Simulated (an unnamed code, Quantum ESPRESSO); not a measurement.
# 1T-CdCl2, 1 layer: the gap on the mesh at a withheld member of a series

**Set-up.** Quantum ESPRESSO 7.5, PBE, SG15 norm-conserving. Cell and atoms are relaxed under PBE (GBRV files) and held. Screened hybrids with norm-conserving files, screening 0.106 per bohr, fixed occupations, a 9×9×1 mesh with exchange on 3×3×1 q points. Levels count from the potential in the middle of the vacuum. The series steps the share of short-range exact exchange (0.25 is HSE06, 0 is PBE).

```
share of short-range exact exchange  gap on the mesh (eV)
                                  0                 3.900
                                0.1                 4.378
                               0.15                 4.622
                                0.2                 4.870
                                0.3                 5.378
                                0.4                 5.898
```

To predict: What is the gap on the mesh at 0.25?

**Fit.** The rows at 0.2 and 0.3 give a slope of (5.378 − (4.870))/(0.3 − (0.2)) = 5.08, so a straight line gives 5.124 eV. A parabola through these and the row at 0.15 gives 5.122 eV.

**Check.** 5.122 eV. The line misses by +0.002 and the parabola by 0.000 eV. Both misses are under 5 % of the step from the nearer row.

**Limits.** Gaps are those of the mesh; no spin-orbit coupling; the q mesh was not tested; the geometry stays that of PBE.

Wall times in the study that this comes from, which may hold more runs than are used here (CdCl2, 3 atoms), all on 4 MPI ranks of Arm Neoverse V1, shared host:

| program | run | level | k-mesh | cutoff | runs | wall time |
| --- | --- | --- | --- | --- | --- | --- |
| Quantum ESPRESSO's pw.x | SCF | PBE | 9×9×1 | 60 Ry | 1 | 16 s |
| Quantum ESPRESSO's pp.x | post-processing | PBE | – | – | 1 | 0.76 s |
| Quantum ESPRESSO's pw.x | SCF | screened hybrid | 9×9×1 | 60 Ry | 5 | 70 s to 1.7 min each |
| Quantum ESPRESSO's pp.x | post-processing | screened hybrid | – | – | 5 | 0.78 to 0.85 s each |
| Quantum ESPRESSO's pw.x | SCF | HSE06 | 9×9×1 | 60 Ry | 1 | 86 s |
| Quantum ESPRESSO's pp.x | post-processing | HSE06 | – | – | 1 | 0.79 s |

Each time is that of one step. Some steps read the files of earlier runs, which need not all be listed here.

[Logs are printed without paths, hosts, clocks, repeated set-up lines and the standing remarks that a program may print on its own settings, such as how far it seeks lower states.]
